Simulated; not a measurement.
**λ, α²F and ρ(T) of TaGePt in the AlB2 type**

Aim: how strongly do electrons couple to phonons in TaGePt in the AlB2 type, and what resistivity does that give?

Calculated with an electronic-structure code; DFT PBE, scalar-relativistic, plane waves, PAW; PAW set soft_1.

Report form: the programs' logs are mostly left out.

The structure was built from a prototype and need not be the compound's stable phase.

### Step 1. The starting structure

It takes space group P-6m2 (No. 187, hexagonal). The conventional cell has a = 3.944 Å, b = 3.944 Å, c = 4.141 Å, α = 90.00°, β = 90.00°, γ = 120.00°. Nearest to Ta lie 6 Pt at 3.08 Å and 6 Ge at 3.08 Å. Ge has 3 Pt at 2.28 Å and 6 Ta at 3.08 Å nearest. Nearest to Pt lie 3 Ge at 2.28 Å and 6 Ta at 3.08 Å. Farther neighbours are not listed.

### Step 2. Relaxation

Lattice constant and positions set the bands and the force constants, so the cell is relaxed first.

Input file input.yaml:

```yaml
crystal:
  lattice:
    - [3.94411, 0.0, 0.0]
    - [-1.97206, 3.4157, 0.0]
    - [0.0, 0.0, 4.14132]
  atoms:
    - { symbol: Ta, position: [0.0, 0.0, 0.0] }
    - { symbol: Ge, position: [0.33333333, 0.66666667, 0.5] }
    - { symbol: Pt, position: [0.66666667, 0.33333333, 0.5] }
kpoints:
  mp_grid: { grid: [9, 9, 8] }
hamiltonian:
  xc: pbe
  pseudopotentials: { kind: paw, paw: { folder: soft_1 } }
scf:
  occupations: { method: gaussian, width: 0.1 }
output:
  forces: true
  stress: true
  eigenvalues: true
relax:
  adjacent_minimum: "off"
  f_tol: 0.005
  max_steps: 80
  cell: { stress_tol: 0.05 }
```

Run with:

```
$ dft run input.yaml --threads 4 --pin off --max-ram 12288MiB --backend cpu --events-out ev --progress --plain --runs-dir out
```

The job ended after 35 s (4 threads of Arm Neoverse V1, shared host; peak memory 0.48 GiB; 2.2 min of CPU time).

Step by step:

| step | energy less that of the first step (eV) | largest force component (eV/Å) | pressure (GPa) | volume (Å³) |
| --- | --- | --- | --- | --- |
| 1 | 0.0000 | 0.0000 | -0.98 | 55.79 |
| 2 | -0.4466 | 0.0000 | -1.83 | 54.59 |
| 3 | -0.7776 | 0.0000 | -0.80 | 52.99 |
| 4 | -1.0169 | 0.0000 | 0.02 | 51.55 |
| 5 | -1.2167 | 0.0000 | 0.61 | 50.25 |
| 6 | -1.4400 | 0.0000 | 1.08 | 49.08 |
| 7 | -1.5522 | 0.0000 | 2.20 | 48.06 |
| 8 | -1.5257 | 0.0000 | -5.97 | 50.01 |
| 9 | -1.5561 | 0.0000 | -0.04 | 48.51 |
| 10 | -1.5563 | 0.0000 | 0.00 | 48.51 |
| 11* | -1.5612 | 0.0000 | 0.15 | 48.51 |
| 12 | -1.5613 | 0.0000 | 0.01 | 48.54 |
| 13* | -1.5613 | 0.0000 | 0.01 | 48.54 |

Relaxation steps marked * repeat the geometry before them on a plane-wave basis chosen anew for their cell, so energy and pressure can jump there. Relaxation step 8 was tried and not accepted.

Forces are held to the 12 operations that the run works with; a distortion that breaks them can't arise in this run.

| cell as run | before | after | change |
| --- | --- | --- | --- |
| a (Å) | 3.944 | 4.379 | +11.0 % |
| b (Å) | 3.944 | 4.379 | +11.0 % |
| c (Å) | 4.141 | 2.923 | -29.4 % |
| volume (Å³/atom) | 18.60 | 16.18 | -13.0 % |

The relaxed structure:

```
Ta Ge Pt
1.0
     4.37906    0.00000    0.00000
    -2.18953    3.79237    0.00000
     0.00000    0.00000    2.92295
Ta Ge Pt
1 1 1
Direct
  0.00000 0.00000 0.00000
  0.33333 0.66667 0.50000
  0.66667 0.33333 0.50000
```

This step gave:

| Item | Value |
| --- | --- |
| pressure | 0.006312 GPa |
| volume per atom | 16.18 Å³/atom |
| metallic on mesh | yes |
| gap on the k-mesh | 0 eV |

The largest force is now zero by symmetry and the largest stress component 0.010 GPa.

### Step 3. Relaxation

The cell moved far, so the relaxation is started again from the new cell to confirm it.

input.yaml, the sections that differ from step 2:

```yaml
crystal:
  lattice:
    - [4.3790551507, 3.2051e-06, 0.0]
    - [-2.189530351, 3.7923714025, 0.0]
    - [0.0, 0.0, 2.9229487575]
  atoms:
    - { symbol: Ta, position: [0.0, 0.0, 0.0] }
    - { symbol: Ge, position: [0.3333333333, 0.6666666667, 0.5] }
    - { symbol: Pt, position: [0.6666666667, 0.3333333333, 0.5] }
kpoints:
  mp_grid: { grid: [9, 9, 10] }
# hamiltonian, scf, output, relax: as in step 2
```

Run time: 8.8 s. Hardware: 4 threads; peak memory 0.46 GiB; 33 s of CPU time.

The steps of the relaxation:

| step | energy less that of the first step (eV) | largest force component (eV/Å) | pressure (GPa) | volume (Å³) |
| --- | --- | --- | --- | --- |
| 1 | 0.0000 | 0.0000 | -0.09 | 48.54 |
| 2 | -0.0001 | 0.0000 | 0.01 | 48.53 |
| 3 | -0.0001 | 0.0000 | 0.01 | 48.53 |

The log counts 1 steps on a newly chosen plane-wave basis, not all of them marked here; energy and pressure can jump at such steps.

| conventional cell, symmetrised | before | after | change |
| --- | --- | --- | --- |
| a (Å) | 4.379 | 4.375 | -0.1 % |
| b (Å) | 4.379 | 4.375 | -0.1 % |
| c (Å) | 2.923 | 2.927 | +0.1 % |
| volume (Å³/atom) | 16.18 | 16.18 | -0.0 % |

Final coordinates:

```
Ta Ge Pt
1.0
     4.37543    0.00000    0.00000
    -2.18772    3.78923    0.00000
     0.00000    0.00000    2.92707
Ta Ge Pt
1 1 1
Direct
  0.00000 0.00000 0.00000
  0.33333 0.66667 0.50000
  0.66667 0.33333 0.50000
```

Numbers from this step:

```
pressure : 0.01000 GPa
```

The largest force is now zero by symmetry and the largest stress component 0.023 GPa.

### Step 4. Relaxing tightly for phonons

No force is left; the cell is relaxed once more with another smearing and tight thresholds.

input.yaml, the sections that differ from step 3:

```yaml
crystal:
  lattice:
    - [4.3754252314, 3.2024e-06, 0.0]
    - [-2.1877153891, 3.7892278016, 0.0]
    - [0.0, 0.0, 2.9270662929]
  atoms:
    - { symbol: Ta, position: [0.0, 0.0, 0.0] }
    - { symbol: Ge, position: [0.3333333333, 0.6666666667, 0.5] }
    - { symbol: Pt, position: [0.6666666667, 0.3333333333, 0.5] }
scf:
  occupations: { method: methfessel_paxton, width: 0.2 }
relax:
  adjacent_minimum: "off"
  f_tol: 0.001
  max_steps: 60
  cell: { stress_tol: 0.01 }
# kpoints, hamiltonian, output: as in step 3
```

The job ended after 14 s (4 threads; peak memory 0.47 GiB; 54 s of CPU time).

Little changed from the start: no atom moved by 0.005 Å and no cell edge by 0.1 %.

This step gave:

```
pressure : -2.01e-6 GPa
```

The largest force is now zero by symmetry and the largest stress component 1.1e-4 GPa, small enough for phonons.

### Step 5. Phonons: q 2×2×2, k 4×4×6

Couplings are defined for a stable lattice alone, so phonons come first.

Input file input.yaml:

```yaml
crystal:
  lattice:
    - [4.3745863277, 3.2018e-06, 0.0]
    - [-2.1872959367, 3.78850129, 0.0]
    - [0.0, 0.0, 2.9283190932]
  atoms:
    - { symbol: Ta, position: [0.0, 0.0, 0.0] }
    - { symbol: Ge, position: [0.3333333333, 0.6666666667, 0.5] }
    - { symbol: Pt, position: [0.6666666667, 0.3333333333, 0.5] }
kpoints:
  mp_grid: { grid: [4, 4, 6] }
hamiltonian:
  xc: pbe
  pseudopotentials: { kind: paw, paw: { folder: soft_1 } }
scf:
  occupations: { method: methfessel_paxton, width: 0.2 }
output:
  eigenvalues: true
phonons:
  method: dfpt
  qmesh: [2, 2, 2]
  temperatures: { t_max: 1000, t_step: 50 }
  qpath:
    path:
      - [[0.0, 0.0, 0.0], [0.5, 0.0, 0.0], [0.33333333, 0.33333333, 0.0], [0.0, 0.0, 0.0], [0.0, 0.0, 0.5], [0.5, 0.0, 0.5], [0.33333333, 0.33333333, 0.5], [0.0, 0.0, 0.5]]
      - [[0.5, 0.0, 0.5], [0.5, 0.0, 0.0]]
      - [[0.33333333, 0.33333333, 0.5], [0.33333333, 0.33333333, 0.0]]
    npoints: 10
```

The job ended after 42 s (4 threads; peak memory 0.55 GiB).

This step gave:

```
zero point energy                                                              : 0.07201 eV/cell
share of imaginary modes in the plain interpolation between solved wavevectors : 0
highest frequency, solved or plainly interpolated                              : 240.7 cm⁻¹
Debye temperature (second moment)                                              : 265 K
```

Solved on the 2×2×2 mesh alone; all other wavevectors are interpolated. The phonon branches at the labelled points (cm⁻¹):

| point | branch 1 | branch 2 | branch 3 | branch 4 | branch 5 | branch 6 | branch 7 | branch 8 | branch 9 |
| --- | --- | --- | --- | --- | --- | --- | --- | --- | --- |
| Γ | 0 | 0 | 0 | 78 | 104 | 156 | 156 | 234 | 234 |
| halfway | 24 | 40 | 78 | 88 | 100 | 130 | 130 | 232 | 238 |
| M | 34 | 61 | 75 | 95 | 96 | 104 | 134 | 226 | 240 |
| halfway | 40 | 65 | 75 | 84 | 93 | 98 | 145 | 222 | 240 |
| K | 42 | 71 | 75 | 77 | 90 | 93 | 153 | 219 | 241 |
| halfway | 29 | 46 | 78 | 94 | 99 | 123 | 128 | 230 | 239 |
| Γ | 0 | 0 | 0 | 78 | 104 | 156 | 156 | 234 | 234 |
| halfway | 60 | 60 | 76 | 97 | 126 | 144 | 144 | 233 | 233 |
| A | 85 | 105 | 105 | 116 | 116 | 132 | 143 | 231 | 231 |
| halfway | 90 | 92 | 93 | 101 | 120 | 146 | 151 | 227 | 232 |
| L | 79 | 83 | 94 | 105 | 124 | 139 | 162 | 223 | 233 |
| halfway | 71 | 84 | 97 | 105 | 133 | 137 | 161 | 217 | 237 |
| H | 65 | 84 | 93 | 115 | 132 | 140 | 159 | 213 | 238 |
| halfway | 85 | 92 | 96 | 96 | 124 | 146 | 154 | 224 | 234 |
| A | 85 | 105 | 105 | 116 | 116 | 132 | 143 | 231 | 231 |
| jump to L | 79 | 83 | 94 | 105 | 124 | 139 | 162 | 223 | 233 |
| halfway | 61 | 75 | 90 | 102 | 114 | 117 | 146 | 224 | 236 |
| M | 34 | 61 | 75 | 95 | 96 | 104 | 134 | 226 | 240 |
| jump to H | 65 | 84 | 93 | 115 | 132 | 140 | 159 | 213 | 238 |
| halfway | 56 | 68 | 88 | 107 | 113 | 121 | 152 | 217 | 239 |
| K | 42 | 71 | 75 | 77 | 90 | 93 | 153 | 219 | 241 |

Lowest modes at the softest wavevector of the mesh. Modes at q = (0.500, 0.500, 0.000), with each element's share of the kinetic energy:

| mode | frequency (cm⁻¹) | Ta % | Ge % | Pt % |
| --- | --- | --- | --- | --- |
| 1 | 34.5 | 26 | 11 | 63 |
| 2 | 60.6 | 72 | 2 | 26 |
| 3 | 74.9 | 1 | 98 | 1 |
| 4 | 94.6 | 44 | 13 | 43 |
| 5 | 95.7 | 27 | 0 | 73 |
| 6 | 103.8 | 68 | 20 | 11 |

Displacements in mode 1 (34.5 cm⁻¹), the largest set to 1, in the home cell:
```
Ta1 -0.38 -0.66  0.00
Ge2  0.40  0.69  0.00
Pt3 -0.58 -1.00  0.00
```

Displacements in mode 6 (103.8 cm⁻¹), the largest set to 1, in the home cell:
```
Ta1  0.58  1.00  0.00
Ge2  0.50  0.86  0.00
Pt3 -0.23 -0.39  0.00
```

Among the solved wavevectors the lowest mode, translations apart, is 34.5 cm⁻¹, so these are real on this k mesh.

### Step 6. Electron–phonon run: q 2×2×2, k 4×4×6, scattering 8×8×8

A first run on coarse meshes.

Changes to input.yaml since step 5:

```diff
@@ -28 +28,6 @@
     npoints: 10
+  electrical_resistivity:
+    mesh: [8, 8, 8]
+    temperatures: [20.0, 50.0, 77.0, 100.0, 150.0, 200.0, 300.0, 400.0, 600.0, 800.0]
+  superconductivity: { mesh: [8, 8, 8], eliashberg_equations: false }
+  electron_occupations: "off"
```

The job ended after 75 s (4 threads; peak memory 0.71 GiB; 4.7 min of CPU time).

This step gave:

```yaml
resistivity_at_300_k: 55.65 μΩ cm, mean of the axes
coupling_constant_lambda: 0.871
density_of_states_at_the_fermi_level: 1.029 states/eV a spin and cell
log_mean_phonon_energy_omega_log: 10.21 meV
transport_coupling_constant_lambda_tr: 0.8792, 0.8792, 0.855 (xx, yy, zz)
drude_plasma_energy: 4.003, 4.003, 5.309 eV (xx, yy, zz)
resistivity_times_mean_free_path: 14.39, 14.39, 7.586 × 10⁻¹⁶ Ω m² (xx, yy, zz)
second_moment_phonon_energy_omega: 12.40 meV
```

The Eliashberg function α²F has structure finer than the step of the table below, so its rows give means over 1 meV, whole bins alone (the curve runs from 0.117 to 29.7 meV). Peaks (meV: height): α²F 10.8: 0.753, 12.5: 0.997, 15.3: 0.344, 27.6: 0.238; α²F tr 10.6: 0.693, 12.5: 0.870, 15.3: 0.340, 27.6: 0.243, 29.5: 0.270.

Eliashberg function α²F against phonon energy; means over each step:

| phonon energy (meV) | α²F | α²F tr |
| --- | --- | --- |
| 1 | 3.9e-4 | 1.8e-4 |
| 2 | 0.00504 | 0.00271 |
| 3 | 0.0182 | 0.0135 |
| 4 | 0.0528 | 0.0475 |
| 5 | 0.142 | 0.156 |
| 6 | 0.105 | 0.133 |
| 7 | 0.110 | 0.125 |
| 8 | 0.178 | 0.190 |
| 9 | 0.303 | 0.324 |
| 10 | 0.558 | 0.554 |
| 11 | 0.710 | 0.623 |
| 12 | 0.661 | 0.601 |
| 13 | 0.361 | 0.359 |
| 14 | 0.145 | 0.167 |
| 15 | 0.249 | 0.254 |
| 16 | 0.235 | 0.238 |
| 17 | 0.251 | 0.265 |
| 18 | 0.223 | 0.222 |
| 19 | 0.106 | 0.105 |
| 20 | 0.0317 | 0.0422 |
| 21 | 0 | 0 |
| 22 | 0 | 0 |
| 23 | 0 | 0 |
| 24 | 0 | 0 |
| 25 | 0 | 0 |
| 26 | 0.00107 | 7.7e-4 |
| 27 | 0.112 | 0.0959 |
| 28 | 0.185 | 0.189 |
| 29 | 0.150 | 0.164 |

Resistivity, by row:

| T (K) | ρ_xx (μΩ cm) | ρ_yy | ρ_zz | ρ by Ziman's lowest order, mean | ρ by relaxation times, mean | within 2 % of the coarser mesh |
| --- | --- | --- | --- | --- | --- | --- |
| 20 | 0.4747 | 0.4747 | 0.2038 | 0.5904 | 0.3896 | no |
| 50 | 5.963 | 5.963 | 3.019 | 5.631 | 4.859 | no |
| 77 | 12.7 | 12.7 | 6.673 | 11.32 | 10.44 | no |
| 100 | 18.42 | 18.42 | 9.78 | 16.18 | 15.2 | no |
| 150 | 30.55 | 30.55 | 16.32 | 26.63 | 25.3 | no |
| 200 | 42.43 | 42.43 | 22.73 | 36.96 | 35.19 | no |
| 300 | 65.76 | 65.76 | 35.44 | 57.34 | 54.65 | no |
| 400 | 88.63 | 88.63 | 48.21 | 77.48 | 73.85 | no |
| 600 | 133.4 | 133.4 | 74.56 | 117.4 | 111.9 | no |
| 800 | 177.3 | 177.3 | 102.1 | 157.3 | 149.8 | no |

By its own test the run is not converged in the mesh. λ = 0.871 and 55.6 μΩ cm at 300 K. The run's own test puts 25 % between its two finest meshes on the component of the resistivity at 300 K that moves most, so it is not converged. By the run's own test λ moves by 21 % between its two finest scattering meshes.

### Step 7. Resistivity: q 3×3×2, k 6×6×8, scattering 8×8×12

The next rung changes the q mesh, which sets the reach of the force constants and couplings; the k mesh of the density and its response; the scattering mesh, which samples the Fermi surface.

Changes to input.yaml since step 6:

```diff
@@ -10,3 +10,3 @@
 kpoints:
-  mp_grid: { grid: [4, 4, 6] }
+  mp_grid: { grid: [6, 6, 8] }
 hamiltonian:
@@ -20,3 +20,3 @@
   method: dfpt
-  qmesh: [2, 2, 2]
+  qmesh: [3, 3, 2]
   temperatures: { t_max: 1000, t_step: 50 }
@@ -29,5 +29,4 @@
   electrical_resistivity:
-    mesh: [8, 8, 8]
+    mesh: [8, 8, 12]
     temperatures: [20.0, 50.0, 77.0, 100.0, 150.0, 200.0, 300.0, 400.0, 600.0, 800.0]
-  superconductivity: { mesh: [8, 8, 8], eliashberg_equations: false }
-  electron_occupations: "off"
+  superconductivity: { mesh: [8, 8, 12] }
```

The job ended after 4.5 min (4 threads; peak memory 0.94 GiB).

This step gave:

* zero point energy: 0.07135 eV/cell
* highest frequency, solved or plainly interpolated: 241 cm⁻¹
* Debye temperature (second moment): 263 K
* resistivity at 300 K: 61.27 μΩ cm, mean of the axes
* coupling constant λ: 0.9821
* density of states at the Fermi level: 0.9931 states/eV a spin and cell
* log mean phonon energy ħω_log: 9.495 meV
* transport coupling constant λ_tr: 0.9347, 0.9347, 0.9862 (xx, yy, zz)
* Drude plasma energy: 3.973, 3.973, 4.9 eV (xx, yy, zz)
* resistivity times mean free path: 14.25, 14.25, 8.914 × 10⁻¹⁶ Ω m² (xx, yy, zz)
* second-moment phonon energy ħω₂: 11.46 meV

Phonon-limited, linearised Boltzmann equation on a 8x8x12 mesh. Resistivity against temperature; values in μΩ cm:

| temperature (K) | along x | along z |
| --- | --- | --- |
| 20 | 0.534 | 0.314 |
| 50 | 6.72 | 4.39 |
| 77 | 13.9 | 9.24 |
| 100 | 19.9 | 13.3 |
| 150 | 32.6 | 21.6 |
| 200 | 44.9 | 29.6 |
| 300 | 69.2 | 45.4 |
| 400 | 93.3 | 61.2 |
| 600 | 142 | 93.2 |
| 800 | 190 | 126 |

By its own test the run is not converged in the mesh. λ = 0.982 and 61.3 μΩ cm at 300 K, against 0.871 and 55.6 in the run with q 2×2×2, k 4×4×6, scattering 8×8×8 (+12.8 % and +10.1 %). The run's own test puts 57 % between its two finest meshes on the component of the resistivity at 300 K that moves most, more than that change. By the run's own test λ moves by 8 % between its two finest scattering meshes.

### Step 8. Electron–phonon run: scattering mesh 18×18×16

The next rung changes the scattering mesh, which samples the Fermi surface.

Changes to input.yaml since step 7:

```diff
@@ -29,4 +29,4 @@
   electrical_resistivity:
-    mesh: [8, 8, 12]
+    mesh: [18, 18, 16]
     temperatures: [20.0, 50.0, 77.0, 100.0, 150.0, 200.0, 300.0, 400.0, 600.0, 800.0]
-  superconductivity: { mesh: [8, 8, 12] }
+  superconductivity: { mesh: [18, 18, 16] }
```

Run time: 5.9 min. Hardware: 4 threads; peak memory 1.5 GiB; 23 min of CPU time.

Numbers from this step:

```
resistivity at 300 K                 : 60.45 μΩ cm, mean of the axes
coupling constant λ                  : 0.9421
density of states at the Fermi level : 0.9619 states/eV a spin and cell
log mean phonon energy ħω_log        : 9.544 meV
transport coupling constant λ_tr     : 0.8976, 0.8976, 1.019 (xx, yy, zz)
Drude plasma energy                  : 4.268, 4.268, 4.114 eV (xx, yy, zz)
resistivity times mean free path     : 12.44, 12.44, 11.3 × 10⁻¹⁶ Ω m² (xx, yy, zz)
second-moment phonon energy ħω₂      : 11.57 meV
```

By its own test the run is not converged in the mesh. λ = 0.942 and 60.5 μΩ cm at 300 K, against 0.982 and 61.3 in the run with q 3×3×2, k 6×6×8, scattering 8×8×12 (-4.1 % and -1.3 %). The run's own test puts 41 % between its two finest meshes on the component of the resistivity at 300 K that moves most, more than that change.

[end of part 1 of 2]

[Logs are printed without paths, hosts, clocks, repeated set-up lines and the standing remarks that a program may print on its own settings, such as how far it seeks lower states.]

[Hosts, paths, dates, database ids (printed as entryN), source tags and the programs' standing remarks are cut or masked in the printed files.]
